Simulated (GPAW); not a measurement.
# Collinear magnetic orders of Fe5 on Ag4 001 with GPAW, part 2 of 2

Wanted: the moments of Fe5 on Ag4 001 and the energy of each order that was tried.

GPAW 26.7.0; PBE; plane waves with GPAW's PAW setups, scalar-relativistic.

So far. Step 2 (Run 1 (ferro +++++)): After 55 cycles the largest moment stands at 2.95 μB.

## Step 3: Start 2: ferri ++++-

Reversing part of the moments tests the sign of the couplings between them.

order2.py

```python
import json
import numpy as np
from ase import Atoms
from ase.parallel import paropen, parprint
from gpaw import GPAW

atoms = Atoms(['Ag', 'Ag', 'Ag', 'Ag', 'Fe', 'Fe', 'Fe', 'Fe', 'Fe'],
    cell=[[2.889238, 0.0, 0.0],
         [0.0, 2.889238, 0.0],
         [0.0, 0.0, 25.5097]],
    scaled_positions=[[0.0, 0.0, 0.235205],
         [0.5, 0.5, 0.315271],
         [0.0, 0.0, 0.395338],
         [0.5, 0.5, 0.475405],
         [0.0, 0.0, 0.543144],
         [0.5, 0.5, 0.598557],
         [0.0, 0.0, 0.65397],
         [0.5, 0.5, 0.709383],
         [0.0, 0.0, 0.764795]],
    pbc=True,
    magmoms=[0.0, 0.0, 0.0, 0.0, 2.6, 2.6, 2.6, 2.6, -2.6])
atoms.calc = GPAW(mode={'name': 'pw', 'ecut': 450},
    xc='PBE',
    kpts={'size': (18, 18, 1), 'gamma': True},
    occupations={'name': 'fermi-dirac', 'width': 0.05},
    convergence={'density': 1e-05, 'energy': 1e-05},
    maxiter=250,
    mixer={'name': 'pulay', 'beta': 0.03, 'nmaxold': 8, 'weight': 100},
    symmetry={'tolerance': 1e-4},
    txt='order2.txt')
e = atoms.get_potential_energy(force_consistent=True)
res = {'free_energy': e, 'energy_sigma0': atoms.get_potential_energy(), 'fermi_energy': atoms.calc.get_fermi_level()}
res['moments'] = atoms.get_magnetic_moments().tolist()
res['total'] = atoms.get_magnetic_moment()
parprint('site moments (muB):', np.round(res['moments'], 3))
parprint(f"total moment: {res['total']:.3f} muB")
parprint(f'free energy: {e:.6f} eV')
atoms.calc.write('order2.gpw')
with paropen('results.json', 'w') as f:
    json.dump(res, f)
```

Started as:

```console
$ OMP_NUM_THREADS=1 mpirun -n 4 gpaw python order2.py > order2.log
```

Numbers of over 12 decimals in the logs are rounded to 6 here.

Output:

```text
site moments (muB): [ 3.000e-03  2.000e-03  1.000e-03  4.700e-02  2.739e+00  2.441e+00
  2.489e+00  2.117e+00 -2.477e+00]
total moment: 7.216 muB
free energy: -53.468863 eV

--- order2.txt ---
Input parameters:
  mode=PW(ecut=450),
  convergence={'density': 1e-05, 'energy': 1e-05},
  kpts=MonkhorstPack(size=(18, 18, 1), gamma=True),
  maxiter=250,
  mixer=Pulay(name='pulay', nmaxold=8, beta=0.03, weight=100, sigma=0.015, g_ss=None),
  occupations=Occupations(name='fermi-dirac', width=0.05),
  symmetry=Symmetry(tolerance=0.0001),
  xc=XC(name='PBE')

Diagonalizing LCAO Hamiltonian
Converting LCAO to pw mode
   .------.
  /|      |
 * |      |
 | |      |
 | |      |
 | |      |
 | |      |
 | |      |
 | |      |
 Fe|      |
 | | Fe   |
 | |      |
 | |      |
 Fe| Fe   |
 | |      |
 | |      |
 Fe|      |
 | | Ag   |
 | |      |
 | |      |
 | |      |
 Ag|      |
 | | Ag   |
 | |      |
 | |      |
 | |      |
 Ag|      |
 | |      |
 | |      |
 | |      |
 | |      |
 | .------.
 |/      /
 *------*

Atoms  # Å, Bohr magnetons
|   | symbol |        x |        y |         z |    initial magnetic moments |
|---|--------|----------|----------|-----------|-----------------------------|
| 0 |     Ag | 0.000000 | 0.000000 |  6.000009 | ( 0.0000,  0.0000,  0.0000) |
| 1 |     Ag | 1.444619 | 1.444619 |  8.042469 | ( 0.0000,  0.0000,  0.0000) |
| 2 |     Ag | 0.000000 | 0.000000 | 10.084954 | ( 0.0000,  0.0000,  0.0000) |
| 3 |     Ag | 1.444619 | 1.444619 | 12.127439 | ( 0.0000,  0.0000,  0.0000) |
| 4 |     Fe | 0.000000 | 0.000000 | 13.855440 | ( 0.0000,  0.0000,  2.6000) |
| 5 |     Fe | 1.444619 | 1.444619 | 15.269010 | ( 0.0000,  0.0000,  2.6000) |
| 6 |     Fe | 0.000000 | 0.000000 | 16.682579 | ( 0.0000,  0.0000,  2.6000) |
| 7 |     Fe | 1.444619 | 1.444619 | 18.096148 | ( 0.0000,  0.0000,  2.6000) |
| 8 |     Fe | 0.000000 | 0.000000 | 19.509691 | ( 0.0000,  0.0000, -2.6000) |

Unit cell  # Å
| periodic |        x |        y |         z |   lengths |    angles |
|----------|----------|----------|-----------|-----------|-----------|
|      yes | 2.889238 | 0.000000 |  0.000000 |  2.889238 | 90.000000 |
|      yes | 0.000000 | 2.889238 |  0.000000 |  2.889238 | 90.000000 |
|      yes | 0.000000 | 0.000000 | 25.509700 | 25.509700 | 90.000000 |

Number of symmetries: 8

BZ-sampling:
  Number of BZ points: 324
  Number of IBZ points: 55

  Monkhorst-Pack size: [18, 18, 1]
  Monkhorst-Pack shift: [0.027778, 0.027778, 0.0]

Plane wave coefficients: 4652
Cutoff: 450.000000 eV

Spin-components: 2 (collinear spins)
Bands:           74
Projectors:      54
Spin-degeneracy: 1
Datatype:        complex128

Parallelization:
  kpt:    4
  domain: 1
  band:   1

Density:
  Valence electrons: 108.0
  Components: 2
  Grid points: [ 15  15 125]
  Charge: 0.0  # |e|

Potential:
  Grid points: [ 15  15 125]

[... setups left out ...]
Reference energy: -751488.578415  # eV

eigensolver:
  PPCG
  Converge bands: occupied
  niter=2

density mixing:
  Pulay-Mixer
  Linear mixing parameters: 0.03
  Old densities: 8
  Fourier metric: weight=100, sigma=0.015

occupation numbers:
  Fermi-Dirac:
    width: 0.0500  # eV

poisson solver:
  ecut: 3600.000000  # eV

xc functional:
  name: PBE with 2 nearest neighbor stencil

convergence criteria:
- Maximum integral of absolute [dens]ity change: 1e-05 electrons / valence electron
- Maximum [total energy] change in last 3 cyles: 1e-05 eV / valence electron
- Maximum integral of absolute [eigenst]ate change: 4e-08 eV^2 / valence electron
maximum number of iterations: 250

SCF iterations
|iter     |      energy | eigst |  dens |  magmom |
|---------|-------------|-------|-------|---------|
|iter:   1|       0s |  -89.479320 | +0.15 |       |  +7.8103|
|iter:   2|      17s | -461.476527 | +1.63 | -0.41 |  +7.6179|
|iter:   3|      33s |  -99.177079 | +0.88 | -0.25 |  +7.5524|
|iter:   4|      49s |  -66.738352 | +0.25 | -0.60 |  +7.5430|
|iter:   5|      65s |  -57.029220 | -0.76 | -0.91 |  +7.5298|
|iter:   6|      81s |  -54.951875 | -1.77 | -1.10 |  +7.5151|
|iter:   7|      97s |  -54.019621 | -2.62 | -1.21 |  +7.5121|
|iter:   8|     113s |  -53.533367 | -1.83 | -1.26 |  +7.5190|
|iter:   9|     129s |  -53.557270 | -2.75 | -1.29 |  +7.4914|
|iter:  10|     144s |  -53.171640 | -2.94 | -1.41 |  +7.4501|
[... 46 iterations left out ...]
|iter:  57|     792s |  -53.425941c| -8.54c| -4.57 |  +7.2210|
|iter:  58|     799s |  -53.425942c| -8.11c| -4.62 |  +7.2208|
|iter:  59|     807s |  -53.425935c| -8.07c| -4.73 |  +7.2200|
|iter:  60|     815s |  -53.425924c| -7.84c| -4.82 |  +7.2188|
|iter:  61|     822s |  -53.425919c| -8.28c| -4.92 |  +7.2183|
|iter:  62|     830s |  -53.425913c| -8.11c| -4.95 |  +7.2176|
|iter:  63|     837s |  -53.425907c| -8.10c| -4.96 |  +7.2168|
|iter:  64|     845s |  -53.425905c| -8.51c| -4.95 |  +7.2167|
|iter:  65|     852s |  -53.425903c| -8.69c| -4.96 |  +7.2165|
|iter:  66|     860s |  -53.425900c| -8.74c| -5.01c|  +7.2162|

Converged in 66 steps
Energy contributions relative to reference atoms: (reference = -751488.578415)

Energy contributions:
  Kinetic:          33.859166
  Coulomb:         -32.587710
  Zero:              1.436243
  External:          0.000000
  Xc:              -56.090637
  Entropy:          -0.085927
  Spinorbit:         0.000000
  ----------------------------
  Free energy:     -53.468863
  Extrapolated:    -53.425900

dipole moment: (-39.152044, -39.152044, 0.010432)  # |e|*Ang

Total magnetic moment: (0.000000, 0.000000, 7.216247)

Local magnetic moments
|        x |        y |         z |
|----------|----------|-----------|
| 0.000000 | 0.000000 |  0.002637 |  # Ag   0
| 0.000000 | 0.000000 |  0.002246 |  # Ag   1
| 0.000000 | 0.000000 |  0.000619 |  # Ag   2
| 0.000000 | 0.000000 |  0.046909 |  # Ag   3
| 0.000000 | 0.000000 |  2.738683 |  # Fe   4
| 0.000000 | 0.000000 |  2.441164 |  # Fe   5
| 0.000000 | 0.000000 |  2.488819 |  # Fe   6
| 0.000000 | 0.000000 |  2.116871 |  # Fe   7
| 0.000000 | 0.000000 | -2.477032 |  # Fe   8

Fermi level: 3.811
Eigenvalues  # (at kpt = [-0.000, -0.000, 0.000])
| band index |      eig [eV] | occ [0-1] |      eig [eV] | occ [0-1] |
|------------|---------------|-----------|---------------|-----------|
|          0 |       -52.087 |     1.000 |       -52.030 |     1.000 |
|        ... |               |           |               |           |
|         48 |         1.975 |     1.000 |         3.487 |     0.998 |
|         49 |         2.050 |     1.000 |         3.682 |     0.929 |
|         50 |         2.050 |     1.000 |         3.695 |     0.912 |
|         51 |         2.129 |     1.000 |         3.695 |     0.912 |
|         52 |         2.512 |     1.000 |         3.916 |     0.109 |
|         53 |         2.711 |     1.000 |         3.995 |     0.024 |
|         54 |         2.870 |     1.000 |         4.239 |     0.000 |
|         55 |         3.033 |     1.000 |         4.400 |     0.000 |
|         56 |         3.033 |     1.000 |         4.400 |     0.000 |
|         57 |         3.224 |     1.000 |         5.094 |     0.000 |
|         58 |         3.416 |     1.000 |         5.117 |     0.000 |
|         59 |         3.982 |     0.032 |         5.161 |     0.000 |
|         60 |         4.099 |     0.003 |         5.316 |     0.000 |
|         61 |         4.405 |     0.000 |         5.531 |     0.000 |
|         62 |         4.405 |     0.000 |         5.531 |     0.000 |
|        ... |               |           |               |           |
|         73 |        13.925 |     0.000 |        13.967 |     0.000 |

No gap
No difference between direct/indirect transitions
```

The job ended after 15 min (4 MPI ranks of Arm Neoverse V2, shared host; peak memory 1.6 GiB).

Spin moment in the augmentation sphere by atom:

```tsv
atom	spin moment in the augmentation sphere (μB)
Ag1	0.00
Ag2	0.00
Ag3	0.00
Ag4	0.05
Fe5	2.74
Fe6	2.44
Fe7	2.49
Fe8	2.12
Fe9	-2.48
```

Read from the output:

| Quantity | Value |
| --- | --- |
| magnetization | 7.216 μB |
| final state | ferrimagnetic |

It lies 121 meV a seeded atom over the first start, and its largest moment is 2.74 μB against 2.95 μB.

## Step 4: Start 3: no spin polarisation

A run without seeds gives the energy of the state without moments.

nospin.py is the script of step 3 with these lines changed:

```diff
@@ -19,4 +19,3 @@
          [0.0, 0.0, 0.764795]],
-    pbc=True,
-    magmoms=[0.0, 0.0, 0.0, 0.0, 2.6, 2.6, 2.6, 2.6, -2.6])
+    pbc=True)
 atoms.calc = GPAW(mode={'name': 'pw', 'ecut': 450},
@@ -29,11 +28,7 @@
     symmetry={'tolerance': 1e-4},
-    txt='order2.txt')
+    txt='nospin.txt')
 e = atoms.get_potential_energy(force_consistent=True)
 res = {'free_energy': e, 'energy_sigma0': atoms.get_potential_energy(), 'fermi_energy': atoms.calc.get_fermi_level()}
-res['moments'] = atoms.get_magnetic_moments().tolist()
-res['total'] = atoms.get_magnetic_moment()
-parprint('site moments (muB):', np.round(res['moments'], 3))
-parprint(f"total moment: {res['total']:.3f} muB")
 parprint(f'free energy: {e:.6f} eV')
-atoms.calc.write('order2.gpw')
+atoms.calc.write('nospin.gpw')
 with paropen('results.json', 'w') as f:
```

Started as:

```console
$ OMP_NUM_THREADS=1 mpirun -n 4 gpaw python nospin.py > nospin.log
```

Output:

```text
free energy: -50.837434 eV

--- nospin.txt ---
Input parameters:
  mode=PW(ecut=450),
  convergence={'density': 1e-05, 'energy': 1e-05},
  kpts=MonkhorstPack(size=(18, 18, 1), gamma=True),
  maxiter=250,
  mixer=Pulay(name='pulay', nmaxold=8, beta=0.03, weight=100, sigma=0.015, g_ss=None),
  occupations=Occupations(name='fermi-dirac', width=0.05),
  symmetry=Symmetry(tolerance=0.0001),
  xc=XC(name='PBE')

[...]
|        ... |               |           |
|         50 |         2.845 |     2.000 |
|         51 |         2.845 |     2.000 |
|         52 |         3.227 |     1.999 |
|         53 |         3.443 |     1.908 |
[...]
|         63 |         4.426 |     0.000 |
|         64 |         5.074 |     0.000 |
|         65 |         6.815 |     0.000 |
|        ... |               |           |
|         68 |        10.137 |     0.000 |

No gap
No difference between direct/indirect transitions

[key lines of the parts left out:]
Free energy:     -50.837434
Converged in 46 steps
dipole moment: (-39.187995, -39.187995, -0.030645)  # |e|*Ang
Fermi level: 3.595
```

Run time: 5.3 min. Hardware: 4 MPI ranks; peak memory 1.2 GiB.

Numbers from this step:

```yaml
final_state: non-magnetic (no spin polarisation)
```

It lies 647 meV a seeded atom over the first start.

## Step 5: Ranking

These are free energies at a smearing of 0.05 eV, so its entropy term is in the differences. They are divided by the number of seeded atoms, so that cells of unlike size compare.

Orders:

```tsv
start	final state	typed order kept	energy over the lowest (meV a seeded atom)	largest site moment (μB)	net moment (μB a primitive cell)	mesh matched	CPU time (s)
ferro +++++	ferromagnetic	yes	0	2.951	13.16	yes	3110
ferri ++++-	ferrimagnetic	yes	121	2.739	7.216	yes	3545
no spin polarisation	non-magnetic	-	647.3	0	0	yes	1271
```

## Step 6: What came out

| Item | Value |
| --- | --- |
| lowest state found | ferromagnetic (typed ferro +++++) |
| largest site moment | 2.95 μB |
| next state | ferrimagnetic, 121 meV a seeded atom higher |
| energy gained by spin polarisation | 647 meV a seeded atom |

The lowest state found is ferromagnetic, reached from the start ferro +++++, with moments up to 2.95 μB. The next state costs 121 meV a seeded atom. Only 3 starts are shown; other collinear patterns, canted and longer-period orders are not.

[Logs and program files are shortened in this print: banners, set-up blocks, solver, clock and traceback lines can be left out without a mark of their own.]

[Logs are printed without paths, hosts, clocks, repeated set-up lines and the standing remarks that a program may print on its own settings, such as how far it seeks lower states.]

[Hosts, paths, dates, database ids (printed as entryN), source tags and the programs' standing remarks are cut or masked in the printed files.]

[Where a cell is said to come from a database of computed structures, the database is the Materials Project.]
